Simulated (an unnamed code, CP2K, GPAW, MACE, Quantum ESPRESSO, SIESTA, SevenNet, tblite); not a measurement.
## Running random packing of Ge3N4 (70 atoms) with CP2K

Wanted: CP2K inputs and outputs for random packing of Ge3N4 (70 atoms), checked against a plane-wave reference.

Main program and level: CP2K 2026.2; the method is named at each step.

## (1) Set-up

The cell holds 70 atoms: 30 Ge and 40 N. Cell: a = 9.946 Å, b = 9.946 Å, c = 9.946 Å, α = 90.0°, β = 90.0°, γ = 90.0°. 70 atoms (30 Ge, 40 N) packed at random in a cube at 4.62 g/cm³ and pushed apart as soft spheres, cations and anions kept from their own kind; a start for melting by ab initio MD, not an equilibrated structure. Then every atom was moved at random, 0.02 Å r.m.s. a Cartesian component.

The yardstick, on the same geometry:

```
method                 : Kohn-Sham DFT, PBE, SSSP efficiency 1.3.0 pseudopotentials, plane waves (Quantum ESPRESSO 7.5); sssp-pbe-1.3.0-efficiency, cutoffs 60/480 Ry, Γ point
r.m.s. force component : 1.145 eV/Å
longest force          : 3.745 eV/Å
pressure               : -5.791 GPa
time                   : 5.5 min on 4 MPI ranks of Intel Xeon Platinum 8375C at 2.90GHz (Ice Lake), shared host
CPU time               : 22 min
```

## (2) PBE, DZVP-MOLOPT-SR, 600/50 Ry, diagonalisation

Method: Kohn-Sham DFT, PBE, GTH-PBE pseudopotentials, Gaussian and plane waves, DZVP-MOLOPT-SR-GTH, diagonalisation.

input.inp reads:

```
&GLOBAL
  PROJECT cell
  RUN_TYPE ENERGY_FORCE
  PRINT_LEVEL LOW
&END GLOBAL
&FORCE_EVAL
  METHOD QS
  STRESS_TENSOR ANALYTICAL
  &DFT
    BASIS_SET_FILE_NAME BASIS_MOLOPT
    POTENTIAL_FILE_NAME GTH_POTENTIALS
    &MGRID
      CUTOFF 600
      REL_CUTOFF 50
      NGRIDS 5
    &END MGRID
    &QS
      EPS_DEFAULT 1.0E-12
    &END QS
    &SCF
      SCF_GUESS ATOMIC
      EPS_SCF 5.0E-06
      MAX_SCF 200
      ADDED_MOS 14
      &DIAGONALIZATION
        ALGORITHM STANDARD
      &END DIAGONALIZATION
      &SMEAR ON
        METHOD FERMI_DIRAC
        ELECTRONIC_TEMPERATURE [K] 580
      &END SMEAR
      &MIXING
        METHOD BROYDEN_MIXING
        ALPHA 0.3
        NBROYDEN 12
      &END MIXING
      &PRINT
        &RESTART OFF
        &END RESTART
      &END PRINT
    &END SCF
    &XC
      &XC_FUNCTIONAL PBE
      &END XC_FUNCTIONAL
    &END XC
    &PRINT
      &MULLIKEN ON
      &END MULLIKEN
      &HIRSHFELD ON
        SHAPE_FUNCTION DENSITY
      &END HIRSHFELD
      &MO ON
        EIGENVALUES T
        OCCUPATION_NUMBERS T
        MO_INDEX_RANGE 149 172
        &EACH
          QS_SCF 0
        &END EACH
        ADD_LAST NUMERIC
      &END MO
    &END PRINT
  &END DFT
  &SUBSYS
    &CELL
      A 9.94600 0.00000 0.00000
      B 0.00000 9.94600 0.00000
      C 0.00000 0.00000 9.94600
    &END CELL
    &COORD
      SCALED
      Ge 0.42489 0.01424 0.64456
      Ge 0.24427 0.56144 0.90004
      Ge 0.43979 0.86039 0.31437
      Ge 0.28480 0.29312 0.84952
      Ge 0.01692 0.07388 0.83372
      Ge 0.84133 0.09992 0.04880
      Ge 0.74864 0.20700 0.48297
      Ge 0.92639 0.40541 0.22805
      Ge 0.68894 0.75082 0.46255
      Ge 0.18097 0.34450 0.60456
      Ge 0.63138 0.58321 0.81266
      Ge 0.85893 0.63089 0.63518
      Ge 0.87403 0.93005 0.30083
      Ge 0.12853 0.64560 0.15968
      Ge 0.91534 0.27409 0.68154
      Ge 0.76230 0.47639 0.03097
      Ge 0.64800 0.15116 0.22631
      Ge 0.57556 0.40555 0.54868
      Ge 0.15644 0.09593 0.13949
      Ge 0.75836 0.79073 0.07560
      Ge 0.39364 0.75727 0.78941
      Ge 0.66369 0.14704 0.84873
      Ge 0.64219 0.87349 0.73315
      Ge 0.44929 0.58794 0.08914
      Ge 0.38004 0.35637 0.24272
      Ge 0.20083 0.85727 0.62591
      Ge 0.27063 0.00351 0.89887
      Ge 0.00269 0.19479 0.38674
      Ge 0.45471 0.59048 0.36768
      Ge 0.49302 0.85649 0.04788
      N 0.36100 0.97114 0.18962
      N 0.87031 0.10542 0.23255
      N 0.73305 0.74881 0.83091
      N 0.26791 0.69412 0.27998
      N 0.93805 0.73876 0.95647
      N 0.25878 0.10648 0.48780
      N 0.15230 0.85603 0.86259
      N 0.14921 0.96981 0.32675
      N 0.82064 0.98974 0.72446
      N 0.39046 0.40784 0.50907
      N 0.22790 0.28018 0.32828
      N 0.48813 0.16051 0.90588
      N 0.95470 0.05775 0.52347
      N 0.58581 0.40464 0.14234
      N 0.62952 0.25075 0.67086
      N 0.01516 0.82177 0.63580
      N 0.40626 0.52249 0.80320
      N 0.74066 0.38014 0.84082
      N 0.82516 0.66560 0.20315
      N 0.61953 0.63925 0.01989
      N 0.35600 0.27397 0.07665
      N 0.43304 0.93796 0.83958
      N 0.72466 0.94411 0.48084
      N 0.24004 0.14897 0.72535
      N 0.31543 0.74361 0.04535
      N 0.77230 0.94238 0.96491
[... 10 atom lines left out ...]
      N 0.76738 0.30153 0.31353
      N 0.15261 0.54799 0.67004
      N 0.03434 0.21511 0.02536
      N 0.64156 0.96651 0.25171
    &END COORD
    &KIND Ge
      BASIS_SET DZVP-MOLOPT-SR-GTH-q4
      POTENTIAL GTH-PBE-q4
    &END KIND
    &KIND N
      BASIS_SET DZVP-MOLOPT-SR-GTH-q5
      POTENTIAL GTH-PBE-q5
    &END KIND
  &END SUBSYS
  &PRINT
    &FORCES ON
    &END FORCES
    &STRESS_TENSOR ON
    &END STRESS_TENSOR
  &END PRINT
&END FORCE_EVAL
```

Started as:

```bash
$ OMP_NUM_THREADS=1 mpirun -np 4 cp2k.psmp -i input.inp > output.txt
```

Numbers of over 12 decimals in the logs are rounded to 6 here.

Output:

```text
CP2K| version string:                                       CP2K version 2026.2
 CP2K| Input file name                                                 input.inp
 GLOBAL| Basis set file name                                        BASIS_MOLOPT
 GLOBAL| Potential file name                                      GTH_POTENTIALS
 GLOBAL| Run type                                                   ENERGY_FORCE
 GLOBAL| Total number of message passing processes                             4
 GLOBAL| Number of threads for this process                                    1
 TOTAL NUMBERS AND MAXIMUM NUMBERS
  Total number of            - Atomic kinds:                                   2
                             - Atoms:                                         70
                             - Shell sets:                                    70
                             - Shells:                                       350
                             - Primitive Cartesian functions:                320
                             - Cartesian basis functions:                    980
                             - Spherical basis functions:                    910
  Maximum angular momentum of- Orbital basis functions:                        2
                             - Local part of the GTH pseudopotential:          2
                             - Non-local part of the GTH pseudopotential:      4
 SCF PARAMETERS         Density guess:                                    ATOMIC
                        max_scf:                                             200
                        eps_scf:                                        5.00E-06
                        added MOs                                        14    0
                        Mixing method:                            BROYDEN_MIXING
                                                charge density mixing in g-space
                        Smear method:                                FERMI_DIRAC
                        Electronic temperature [K]:                        580.0
                        Electronic temperature [a.u.]:                  1.84E-03
                        Accuracy threshold:                             1.00E-10
 Extrapolation method: initial_guess
 Number of electrons:                                                        320
 Number of occupied orbitals:                                                160
 Number of molecular orbitals:                                               174
 Number of orbital functions:                                                910
 Number of independent orbital functions:                                    910
 SCF WAVEFUNCTION OPTIMIZATION
  Step     Update method      Convergence         Total energy    Change
 *** the last MO => Add more MOs for proper smearing.                   ***
     1 NoMix/Diag. 0.30E+00     0.99835495      -513.3564677998 -5.13E+02
 *** the last MO => Add more MOs for proper smearing.                   ***
     2 Broy./Diag. 0.30E+00     1.18239817      -480.4867564698  3.29E+01
 *** the last MO => Add more MOs for proper smearing.                   ***
     3 Broy./Diag. 0.30E+00     1.45524062      -517.5037914333 -3.70E+01
[...]
4 Broy./Diag. 0.30E+00     0.87413244      -515.7015173465  1.80E+00
[...]
*** the last MO => Add more MOs for proper smearing.                   ***
    33 Broy./Diag. 0.30E+00     0.00000679      -511.3443108854 -8.43E-06
 *** the last MO => Add more MOs for proper smearing.                   ***
    34 Broy./Diag. 0.30E+00     0.00000337      -511.3443175151 -6.63E-06
  *** SCF run converged in    34 steps ***
  Electronic density on regular grids:       -320.0000000000        0.0000000000
  Core density on regular grids:              319.9999999995       -0.0000000005
  Total charge density on r-space grids:       -0.0000000005
  Total charge density g-space grids:          -0.0000000005
  Overlap energy of the core charge distribution:               1.21585e-06
  Self energy of the core charge distribution:              -1244.775680
  Core Hamiltonian energy:                                    335.954419
  Hartree energy:                                             528.638874
  Exchange-correlation energy:                               -131.148527
  Electronic entropic energy:                                  -0.013406
  Fermi energy:                                                 0.163863
  Total energy:                                              -511.344318
  Total energy (extrapolated to T->0):                       -511.337615
 MO| EIGENVALUES AND OCCUPATION NUMBERS
 MO|
 MO|  Index      Eigenvalue [a.u.]        Eigenvalue [eV]             Occupation
 MO|    149               0.144685               3.937071               1.999942
 MO|    150               0.146422               3.984339               1.999850
 MO|    151               0.148516               4.041320               1.999530
[...]
MO|    171               0.181858               4.948608               0.000111
 MO|    172               0.183090               4.982127               0.000057
 MO| Sum:                                                             320.000000
 MO| E(Fermi):            0.163863 a.u.          4.458929 eV
 !-----------------------------------------------------------------------------!
                     Mulliken Population Analysis
 #  Atom  Element  Kind  Atomic population                           Net charge
       1     Ge       1          3.388240                              0.611760
       2     Ge       1          3.500215                              0.499785
       3     Ge       1          3.240048                              0.759952
[...]
69     N        2          5.455055                             -0.455055
      70     N        2          5.520268                             -0.520268
 # Total charge                            320.000000                 -0.000000
 !-----------------------------------------------------------------------------!
 !-----------------------------------------------------------------------------!
                           Hirshfeld Charges
  #Atom  Element  Kind  Ref Charge     Population                    Net charge
      1       Ge     1       4.000          3.724                         0.276
      2       Ge     1       4.000          3.781                         0.219
      3       Ge     1       4.000          3.682                         0.318
[...]
69       N      2       5.000          5.209                        -0.209
     70       N      2       5.000          5.223                        -0.223
  Total Charge                                                           -0.000
 !-----------------------------------------------------------------------------!
 ENERGY| Total FORCE_EVAL ( QS ) energy [hartree]           -511.344317
 FORCES| Atomic forces [hartree/bohr]
 FORCES|   Atom     x               y               z               |f|
 FORCES|      1 -9.80078288E-03  4.48124777E-02 -4.35080690E-02   6.32231411E-02
 FORCES|      2 -3.85163967E-02 -1.41983433E-02 -1.27576218E-02   4.29867733E-02
 FORCES|      3 -1.64754808E-03  1.59317801E-02  1.93700971E-02   2.51343728E-02
[...]
FORCES|     69 -2.43552517E-02 -1.85664844E-02 -2.36213139E-02   3.86763377E-02
 FORCES|     70  1.66660872E-02 -5.75301639E-02  6.74006193E-03   6.02735983E-02
 FORCES| Sum    -1.52667292E-04 -3.89431640E-04  2.72740726E-05
 FORCES| Total atomic force                                       4.19175595E-04
 STRESS| Analytical stress tensor [bar]
 STRESS|                        x                   y                   z
 STRESS|      x       -4.99927253732E+04  -9.27865025228E+03   5.29457118836E+03
 STRESS|      y       -9.27865025228E+03  -4.19258723586E+04  -6.24782129082E+03
 STRESS|      z        5.29457118836E+03  -6.24782129082E+03  -2.55819436875E+04
 STRESS| 1/3 Trace                                            -3.91668471398E+04
```

Banners, paths, timers and routine set-up lines are dropped from the logs unmarked, and long logs keep their key lines alone; longer cuts are marked.

Numbers from this run, and their distance from the reference:

* r.m.s. force component: 1.167 eV/Å
* r.m.s. difference of force components: 80.93 meV/Å
* longest difference of force vectors: 262 meV/Å
* force difference over r.m.s. force: 7.067 %
* slope of forces against the reference's: 1.017
* correlation of force components: 0.9977
* pressure: -3.917 GPa
* pressure difference: 1.874 GPa

Length of the force difference by element (eV/Å):

| element | atoms | mean | most |
| --- | --- | --- | --- |
| Ge | 30 | 0.14 | 0.26 |
| N | 40 | 0.13 | 0.23 |

The surroundings of N60, picked at random, nearest first, numbered as they follow in the input and with coordinates relative to it.

| atom | x | y | z | distance (Å) | Hirshfeld charge (e) | Fx | Fy | Fz (eV/Å) |
| --- | --- | --- | --- | --- | --- | --- | --- | --- |
| N60 | 0.00 | 0.00 | 0.00 | 0.00 | -0.28 | -0.95 | -0.93 | -0.07 |
| Ge23 | 0.39 | 1.51 | 1.04 | 1.88 | 0.26 | 2.83 | 2.21 | -1.17 |
| Ge9 | 0.86 | 0.29 | -1.65 | 1.89 | 0.28 | 1.21 | 1.37 | 1.01 |
| Ge11 | 0.29 | -1.37 | 1.83 | 2.30 | 0.28 | -1.25 | -0.94 | -0.11 |
| N33 | 1.30 | 0.27 | 2.01 | 2.41 | -0.21 | 2.30 | -2.50 | 0.30 |
| Ge21 | -2.08 | 0.36 | 1.60 | 2.64 | 0.22 | -1.49 | -2.53 | -1.73 |
| Ge12 | 2.55 | -0.90 | 0.06 | 2.71 | 0.33 | 2.31 | 0.63 | -0.50 |
| N58 | -1.70 | 1.72 | -1.33 | 2.76 | -0.23 | -0.68 | -0.95 | -0.09 |
| N53 | 1.22 | 2.21 | -1.47 | 2.92 | -0.20 | 0.75 | -0.37 | -1.61 |

Forces lie 7.1 % from the reference's.

## (3) PBE, SZV-MOLOPT-SR, 600/50 Ry, diagonalisation

Method: Kohn-Sham DFT, PBE, GTH-PBE pseudopotentials, Gaussian and plane waves, SZV-MOLOPT-SR-GTH, diagonalisation.

input.inp: that of step 2 with these lines changed.

```diff
@@ -69,7 +69,30 @@
     &COORD
-      SCALED
-[... 70 atom lines left out: the same atoms as in the first run ...]
+      Ge 4.22596 0.14163 6.41079
+      Ge 2.42951 5.58408 8.95180
+      Ge 4.37415 8.55744 3.12672
+      Ge 2.83262 2.91537 8.44933
+      Ge 0.16829 0.73481 8.29218
+      Ge 8.36787 0.99380 0.48536
+      Ge 7.44597 2.05882 4.80362
+      Ge 9.21387 4.03221 2.26819
+      Ge 6.85220 7.46766 4.60052
+      Ge 1.79993 3.42640 6.01295
+      Ge 6.27971 5.80061 8.08272
+      Ge 8.54292 6.27483 6.31750
+      Ge 8.69310 9.25028 2.99206
+      Ge 1.27836 6.42114 1.58818
+      Ge 9.10397 2.72610 6.77860
+      Ge 7.58184 4.73817 0.30803
+      Ge 6.44501 1.50344 2.25088
+      Ge 5.72452 4.03360 5.45717
+      Ge 1.55595 0.95412 1.38737
+      Ge 7.54265 7.86460 0.75192
+[... 46 atom lines left out ...]
+      N 7.63236 2.99902 3.11837
+      N 1.51786 5.45031 6.66422
+      N 0.34155 2.13948 0.25223
+      N 6.38096 9.61291 2.50351
     &END COORD
     &KIND Ge
-      BASIS_SET DZVP-MOLOPT-SR-GTH-q4
+      BASIS_SET SZV-MOLOPT-SR-GTH-q4
       POTENTIAL GTH-PBE-q4
@@ -77,3 +100,3 @@
     &KIND N
-      BASIS_SET DZVP-MOLOPT-SR-GTH-q5
+      BASIS_SET SZV-MOLOPT-SR-GTH-q5
       POTENTIAL GTH-PBE-q5
```

Started as:

```bash
$ OMP_NUM_THREADS=2 cp2k.psmp -i input.inp > output.txt
```

Output:

```text
CP2K| version string:                                       CP2K version 2026.2
 CP2K| Input file name                                                 input.inp
 GLOBAL| Basis set file name                                        BASIS_MOLOPT
 GLOBAL| Potential file name                                      GTH_POTENTIALS
[... lines left out ...]
 Number of electrons:                                                        320
[... lines left out ...]
  Step     Update method    Convergence         Total energy    Change
[... lines left out ...]
  *** SCF run converged in    41 steps ***
[... lines left out ...]
  Fermi energy:                                                 0.223316
  Total energy:                                              -507.942665
  Total energy (extrapolated to T->0):                       -507.935808
[... lines left out ...]
 MO| E(Fermi):            0.223316 a.u.          6.076735 eV
[... lines left out ...]
 ENERGY| Total FORCE_EVAL ( QS ) energy [hartree]           -507.942654
[... lines left out ...]
 FORCES|      1 -6.48313505E-03  5.07104991E-02 -5.50973066E-02   7.51618184E-02
 FORCES|      2 -4.88533477E-02 -1.53127623E-02 -5.88192114E-03   5.15337488E-02
 FORCES|      3  1.00493515E-02  2.60675712E-03  2.37266777E-02   2.58986464E-02
[...]
FORCES|     69 -3.60885051E-02 -7.12057535E-03 -3.74444344E-02   5.24896986E-02
 FORCES|     70  1.93741984E-02 -7.27748752E-02  1.75079558E-02   7.73179833E-02
 FORCES| Sum    -3.58779109E-05 -3.41244402E-04  2.36284113E-04
 FORCES| Total atomic force                                       4.16611508E-04
 STRESS| Analytical stress tensor [bar]
 STRESS|                        x                   y                   z
 STRESS|      x        1.64736305120E+04  -8.36177207010E+03   2.74590958280E+02
 STRESS|      y       -8.36177207010E+03   4.29499977062E+04  -1.12805497423E+04
 STRESS|      z        2.74590958280E+02  -1.12805497423E+04   4.46914393732E+04
 STRESS| 1/3 Trace                                             3.47050225305E+04
```

Numbers from this run, and their distance from the reference:

```yaml
r_m_s_force_component: 1.428 eV/Å
r_m_s_difference_of_force_components: 568.8 meV/Å
longest_difference_of_force_vectors: 1857 meV/Å
force_difference_over_r_m_s_force: 49.67 %
slope_of_forces_against_the_reference_s: 1.155
correlation_of_force_components: 0.9256
pressure: 3.47 GPa
pressure_difference: 9.261 GPa
```

This is a coarse setting, run to see what it loses.

Against the first run (7.1 %), the force difference from the reference is 50 %, with 280 basis functions against 910: the smaller basis costs accuracy.

(Part 1 of 2 ends here.)

[Also dropped from logs without a mark: logging warnings of Python, and SIESTA's first energy breakdown and zero terms.]

[Logs are printed without paths, hosts, clocks, repeated set-up lines and the standing remarks that a program may print on its own settings, such as how far it seeks lower states.]

[Hosts, paths, dates, database ids (printed as entryN), source tags and the programs' standing remarks are cut or masked in the printed files.]
